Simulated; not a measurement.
**Moving the knobs of a GW run on BO (GaSe-type monolayer)**

A base run on BO (GaSe-type monolayer), then changed inputs.

Calculated with an electronic-structure code; G0W0 on PBE, plane waves, PAW; PAW set soft_1.

## Step 1: The structure

The cell holds 4 atoms: 2 B and 2 O. Cell: a = 2.442 Å, b = 2.442 Å, c = 29.000 Å, α = 90.0°, β = 90.0°, γ = 120.0°. Vacuum lies along c.

As a file:

```cif
data_structure
_symmetry_space_group_name_H-M 'P 1'
_symmetry_Int_Tables_number 1
_cell_length_a 2.4422
_cell_length_b 2.4422
_cell_length_c 29.0000
_cell_angle_alpha 90.000
_cell_angle_beta 90.000
_cell_angle_gamma 120.000
_cell_volume 149.80
loop_
_atom_site_label
_atom_site_type_symbol
_atom_site_fract_x
_atom_site_fract_y
_atom_site_fract_z
_atom_site_occupancy
B1 B 0.33333 0.66667 0.53055 1
B2 B 0.33333 0.66667 0.46945 1
O3 O 0.66667 0.33333 0.55040 1
O4 O 0.66667 0.33333 0.44960 1
```

The structure was relaxed with PBE. The runs that relaxed it are not among those shown. The Coulomb interaction is cut off across the vacuum.

## Step 2: The base run: 9×9×1 mesh, 134 empty bands, screening to 54 eV, PAW set soft_1 files

G0W0 replaces the xc potential by the self-energy, built once from these orbitals. Only a window of levels is corrected, while the sums run over the empty bands that the input names. This step takes PAW set soft_1 files.

The input, input.yaml:

```yaml
crystal:
  lattice:
    - [2.442226206, 0.0, 0.0]
    - [-1.221113103, 2.1150299362, 0.0]
    - [0.0, 0.0, 29.0]
  atoms:
    - { symbol: B, position: [0.3333333333, 0.6666666667, 0.5305535553] }
    - { symbol: B, position: [0.3333333333, 0.6666666667, 0.4694464447] }
    - { symbol: O, position: [0.6666666667, 0.3333333333, 0.5503965249] }
    - { symbol: O, position: [0.6666666667, 0.3333333333, 0.4496034751] }
  periodic: [true, true, false]
kpoints:
  mp_grid: { grid: [9, 9, 1] }
hamiltonian:
  xc: pbe
  pseudopotentials: { kind: paw, paw: { folder: soft_1 } }
scf:
  occupations: { method: fixed }
gw:
  n_empty_bands: 134
  ecut_chi: 54.0
  qp_bands: [v2, c2]
  qp_kpoints: band_edges
  screening: { model: contour_deformation }
```

On the command line:

```sh
$ dft run input.yaml --threads 4 --pin off --max-ram 17510MiB --backend cpu --events-out ev --progress --plain --runs-dir out
```

Numbers of over 12 decimals in the logs are rounded to 6 here.

The program printed:

```text
Engine: dft, aarch64-unknown-linux-gnu
Pseudopotentials: kind: paw
Pseudopotential: B, paw, valence charge 3, recommended cutoff 420 eV (normal), soft_1/B.paw
Pseudopotential: O, paw, valence charge 6, recommended cutoff 420 eV (normal), soft_1/O.paw
Functional definition: PBE
  parameter kappa = 0.804
  parameter beta = 0.066725
  exchange = pbe_x(kappa = kappa, mu = beta*pi^2/3)
  correlation = pbe_c(beta = beta)
Crystal: 4 atoms, lattice volume = 149.796 Å³
Basis set: ecut = 420 eV, 2839 PW (Γ)
Bands: 13, of which v1, the nominal top of the filled ones, is band 9 counted from 1 (8 counted from 0)
Symmetry: 12 space group operations
Space group: P-6m2 (ITA 187), of the structure as read, at distance tolerance 5.3e-5 Å
k-points: 12 of 81 (time reversal used)
Non-local potential: B, projectors of the file, l = 0: 2, l = 1: 2, l = 2: 1
Non-local potential: O, projectors of the file, l = 0: 2, l = 1: 2, l = 2: 1
PAW form: soft (Blöchl's): semilocal exchange-correlation on the pseudo side does not see the compensation charge
PAW one-centre angular grid: B, 110 points (default); XC on 64 Gauss nodes
PAW one-centre angular grid: O, 110 points (default); XC on 64 Gauss nodes
Initial density: superposition of atomic densities (neutral atoms: chi_scale 0, normalization atom)
Initial wavefunctions: pseudopotential atomic-orbital guess
Functional: x = pbe(κ = 0.804, μ = 0.219515), c = pbe(β = 0.066725)
SCF iter   1: F=—  HF=-1449.937759 eV  |F-HF|=—  |Δ(HF+E_count)|=         —  Δρ=6.28e-2  dr2=4.20e0  ethr=3.10e-3  ⟨swp⟩=6.7  Hψ=1152  notcnv=0  defer=22
preconditioner: auto → none  [insulator: Δε(μ)=5.422 eV  Ē_g=18.730 eV  n_scr=16 (ndim 8)  ℏωp=12.9 eV  f_vac=0.774  ε∞_Penn≈1.5]
SCF iter   2: F=—  HF=-1448.857308 eV  |F-HF|=—  |Δ(HF+E_count)|=    1.08e0  Δρ=2.82e-2  dr2=7.06e-1  ethr=3.10e-3  ⟨swp⟩=3.8  Hψ=526  notcnv=0  defer=23
SCF iter   3: F=—  HF=-1448.732383 eV  |F-HF|=—  |Δ(HF+E_count)|=   1.25e-1  Δρ=1.15e-2  dr2=1.69e-1  ethr=3.10e-3  ⟨swp⟩=3.2  Hψ=409  notcnv=0  defer=22
SCF iter   4: F=—  HF=-1448.705390 eV  |F-HF|=—  |Δ(HF+E_count)|=   2.70e-2  Δρ=4.00e-3  dr2=1.44e-2  ethr=9.41e-4  ⟨swp⟩=3.2  Hψ=370  notcnv=0  defer=21
SCF iter   5: F=—  HF=-1448.705215 eV  |F-HF|=—  |Δ(HF+E_count)|=   1.75e-4  Δρ=9.01e-4  dr2=4.92e-4  ethr=7.99e-5  ⟨swp⟩=3.7  Hψ=373  notcnv=0  defer=24
SCF iter   6: F=—  HF=-1448.705428 eV  |F-HF|=—  |Δ(HF+E_count)|=   2.13e-4  Δρ=1.12e-4  dr2=2.02e-5  ethr=2.73e-6  ⟨swp⟩=3.6  Hψ=361  notcnv=0  defer=24
SCF iter   7: F=—  HF=-1448.705429 eV  |F-HF|=—  |Δ(HF+E_count)|=   1.41e-6  Δρ=1.39e-5  dr2=4.47e-7  ethr=1.12e-7  ⟨swp⟩=3.5  Hψ=339  notcnv=0  defer=24
SCF iter   8: F=-1448.705429 eV  HF=-1448.705429 eV  |F-HF|=1.33e-8  |Δ(HF+E_count)|=   3.42e-8  Δρ=4.04e-6  dr2=2.81e-8  ethr=5.56e-10  ⟨swp⟩=13.2  Hψ=1124  notcnv=0
SCF 1 converged in 8 iterations: F = -1448.705429 eV  dr2 = 2.81e-8
[...]
NSCF: frozen V_eff on 12 k-points
G₀W₀ screening: q 1/12
[... further progress lines ...]
NSCF: frozen V_eff on 1 k-points
SCF converged after 8 iterations
Free energy (F): -1448.705429 eV
Harris-Foulkes:  -1448.705429 eV  (|F-HF|=1.33e-8)
Internal energy: -1448.705429 eV  (E = F + TS)
E sigma→0 (E₀):  -1448.705429 eV
Fermi energy:    -6.648476 eV
--- Per-component energies (eV) ---
  E_band       = -283.826895
  E_kinetic    = 439.664337
  E_local      = -32944.316981  (includes V_loc(G=0)·N_el)
  E_nonlocal   = 121.114753
  E_hartree    = 16226.223814
  E_xc         = -208.403388
  E_vxc        = -259.519129  (∫ρ·V_xc dr)
  E_paw        = -482.768764  (= ΣΔE_a)
  E_vpaw       = -93.234017  (= ΣTr[D̂ρ^β])
  E_aug_tail   = 0.001592  (compensation charges beyond the density's cutoff)
  E_ewald      = 15399.779208
  E_smearing   = -0.000000  (= −TS)
  E_closure    = -0.000000  (closes the sum)
  Σ components = -1448.705429   (vs F -1448.705429, Δ=0.00e0)
--- Band table (eV; the first three rows and the last of 12) ---
  k-point 0: bands = [... 5 lower, -10.1892, -10.0059, -10.0059, -6.9361, -0.5214 (-0.5236°), -0.3554 (-0.3612°), 0.5186, 0.5983]
  k-point 1: bands = [... 5 lower, -10.9271, -10.5182, -10.3014, -6.7686, -0.1176 (-0.1197°), -0.0182 (-0.0218°), 0.9351, 0.9451]
  k-point 2: bands = [... 5 lower, -11.2563, -11.1841, -10.9747, -6.6624, -0.0050 (-0.0050°), 1.0169 (1.0158°), 1.3522, 2.0991]
  k-point 11: bands = [... 5 lower, -15.4710, -11.1060, -9.8849, -8.1959, -1.6525, 2.9361, 5.0998, 5.8538]
  ° read free of the cell's end (the report's vacuum.weakly_bound_levels)
--- G₀W₀: contour deformation, 5 samples at zero and on the imaginary axis and 3 off it, 81 q-points, 134 empty bands' worth ---
  eigenvalues of the whole cell's RPA ε∞ on this k-mesh (on a slab, of 1 + 4πα/V) = 1.1269, 1.5722, 1.5722; static W/v taken at q = 0 is 0.754940
  bands read: the sum over 143 bands ends inside a degenerate multiplet in 1 slot, whose members it reads at an even weight; the widest, k=0: bands 143 to 144 (counted from 1) at 1/2 each
  gw.qp_kpoints: band_edges: 12 of 12 stored k-points solved, in 2 passes; an edge of the gap read off the rows below is read off those points alone
    ik  band        ε_KS         Σx   Σc(E_QP)       V_xc       Z   E_QP_lin       E_QP  E_QP is
     0     8    -10.0059   -26.9282     4.1090   -21.7596  0.8182   -11.0751   -11.0654  root
     0     9     -6.9361   -22.1989     3.2068   -17.7717  0.8209    -8.1711    -8.1565  root
     0    10     -0.5214    -1.4963    -1.2821    -3.2849  0.9366    -0.0138    -0.0149  root
     0    11     -0.3554    -1.2763    -0.9730    -2.6611  0.9449     0.0570     0.0563  root
     1     8    -10.3014   -26.7431     4.1426   -21.5053  0.8166   -11.4073   -11.3966  root
     1     9     -6.7686   -22.5174     3.2397   -18.1073  0.8214    -7.9519    -7.9391  root
     1    10     -0.1176    -1.3842    -1.2873    -3.1863  0.9365     0.3983     0.3971  root
     1    11     -0.0182    -1.5504    -1.1624    -3.2286  0.9380     0.4986     0.4975  root
[...]
11     8     -9.8849   -27.2753     5.0148   -20.7789  0.7955   -11.3940   -11.3664  root
    11     9     -8.1959   -18.9210     2.8068   -14.9006  0.8124    -9.4269    -9.4095  root
    11    10     -1.6525    -9.1492    -3.3992   -14.3201  0.8423     0.1433     0.1192  root
    11    11      2.9361    -9.4867    -4.7116   -16.4559  0.7819     5.1298     5.1938  root
```

Run time: 34 s. Hardware: 4 threads of Arm Neoverse V2, shared host; peak memory 0.74 GiB.

In the SCF lines HF is the Harris–Foulkes energy and dr2 the Hartree energy of the density residual, in eV; the loop may stop once dr2 is under the threshold and the program's other checks hold. Hψ counts applications of the Hamiltonian.

Numbers from this step:

```
bands summed                                 : 143
plane waves in the screening matrix          : 161
q-points in the mesh                         : 81
G0W0 gap on the mesh                         : 7.758 eV
k of the valence top                         : 0.1111, 0.1111, 0
k of the conduction bottom                   : 0, 0, 0
starting gap on the mesh                     : 4.860 eV
Z at the valence top                         : 0.8211
Z at the conduction bottom                   : 0.9366
least direct G0W0 gap on the computed points : 8.142 eV
```

The gap on the mesh goes from 4.86 eV to 7.76 eV, a correction of +2.90 eV, though a band edge has moved to another state.

## Step 3: Variant: frequency model

Changes to input.yaml since step 2:

```diff
@@ -23,2 +23,2 @@
   qp_kpoints: band_edges
-  screening: { model: contour_deformation }
+  screening: { model: godby_needs }
```

The program printed:

```text
[...]
Crystal: 4 atoms, lattice volume = 149.796 Å³
Basis set: ecut = 420 eV, 2839 PW (Γ)
Bands: 13, of which v1, the nominal top of the filled ones, is band 9 counted from 1 (8 counted from 0)
[... 1 set-up line as in the run before ...]
[...]
k-points: 12 of 81 (time reversal used)
[...]
SCF iter   1: F=—  HF=-1449.937759 eV  |F-HF|=—  |Δ(HF+E_count)|=         —  Δρ=6.28e-2  dr2=4.20e0  ethr=3.10e-3  ⟨swp⟩=6.7  Hψ=1152  notcnv=0  defer=22
[...]
SCF iter   8: F=-1448.705429 eV  HF=-1448.705429 eV  |F-HF|=1.33e-8  |Δ(HF+E_count)|=   3.42e-8  Δρ=4.04e-6  dr2=2.81e-8  ethr=5.56e-10  ⟨swp⟩=13.2  Hψ=1124  notcnv=0
SCF 1 converged in 8 iterations: F = -1448.705429 eV  dr2 = 2.81e-8
[...]
NSCF: frozen V_eff on 12 k-points
G₀W₀ screening: q 1/12
[... further progress lines ...]
[...]
SCF converged after 8 iterations
Free energy (F): -1448.705429 eV
[...]
Internal energy: -1448.705429 eV  (E = F + TS)
E sigma→0 (E₀):  -1448.705429 eV
Fermi energy:    -6.648476 eV
[...]
--- Band table (eV; the first three rows and the last of 12) ---
  k-point 0: bands = [... 5 lower, -10.1892, -10.0059, -10.0059, -6.9361, -0.5214 (-0.5236°), -0.3554 (-0.3612°), 0.5186, 0.5983]
  k-point 1: bands = [... 5 lower, -10.9271, -10.5182, -10.3014, -6.7686, -0.1176 (-0.1197°), -0.0182 (-0.0218°), 0.9351, 0.9451]
  k-point 2: bands = [... 5 lower, -11.2563, -11.1841, -10.9747, -6.6624, -0.0050 (-0.0050°), 1.0169 (1.0158°), 1.3522, 2.0991]
  k-point 11: bands = [... 5 lower, -15.4710, -11.1060, -9.8849, -8.1959, -1.6525, 2.9361, 5.0998, 5.8538]
  ° read free of the cell's end (the report's vacuum.weakly_bound_levels)
--- G₀W₀: ω_p = 31.7702 eV, 81 q-points, 134 empty bands' worth ---
[...]
GN-PPA: 141790/1485157 pairs with Re ω̃² < 0 across q-mesh
[...]
0     8    -10.0059   -26.9282     4.1124   -21.7596  0.8322   -11.0676   -11.0621  root
     0     9     -6.9361   -22.1989     3.1631   -17.7717  0.8393    -8.2074    -8.2001  root
     0    10     -0.5214    -1.4963    -1.2864    -3.2849  0.9451    -0.0186    -0.0192  root
     0    11     -0.3554    -1.2763    -0.9748    -2.6611  0.9529     0.0550     0.0546  root
     1     8    -10.3014   -26.7431     4.1416   -21.5053  0.8312   -11.4038   -11.3977  root
     1     9     -6.7686   -22.5174     3.2036   -18.1073  0.8388    -7.9817    -7.9752  root
     1    10     -0.1176    -1.3842    -1.2906    -3.1863  0.9452     0.3944     0.3938  root
     1    11     -0.0182    -1.5504    -1.1635    -3.2286  0.9465     0.4971     0.4965  root
[...]
11     8     -9.8849   -27.2753     4.9649   -20.7789  0.8180   -11.4310   -11.4163  root
    11     9     -8.1959   -18.9210     2.7356   -14.9006  0.8347    -9.4883    -9.4808  root
    11    10     -1.6525    -9.1492    -3.3776   -14.3201  0.8545     0.1529     0.1408  root
    11    11      2.9361    -9.4867    -4.5938   -16.4559  0.8396     5.3414     5.3115  root
```

Elapsed: 35 s, on 4 threads; peak memory 0.74 GiB; 2.2 min of CPU time.

The G0W0 gap on the mesh is 7.784 eV.

Against the base:

```
        setting                 base       variant
frequency model  contour deformation  plasmon pole
```

```
                                    quantity  variant   base
                    starting gap on the mesh    4.860  4.860
                        G0W0 gap on the mesh    7.784  7.758
least direct G0W0 gap on the computed points    8.181  8.142
                        Z at the valence top    0.838  0.821
                  Z at the conduction bottom    0.945  0.937
```

## Step 4: Summary of results

- base: 7.76 eV, 34 s
- frequency model: 7.78 eV, 35 s

In words: Frequency model: the gap moves by +0.03 eV. All runs here use a coarse mesh and modest cutoffs; they test settings and are not final values. The mesh in the plane is coarse for a sheet; gap and any exciton binding can still move on denser ones.

[Paths, hosts, dates, memory and timing lines, banners, echoed tables and standing remarks are left out of the program output.]

[Logs are printed without paths, hosts, clocks, repeated set-up lines and the standing remarks that a program may print on its own settings, such as how far it seeks lower states.]

[Runs of the session that timed out or met a known fault of the program may be left out.]

[Cells called generated may have been cut or substituted from an entry of the Crystallography Open Database or the Materials Project.]

[Hosts, paths, dates, database ids (printed as entryN), source tags and the programs' standing remarks are cut or masked in the printed files.]
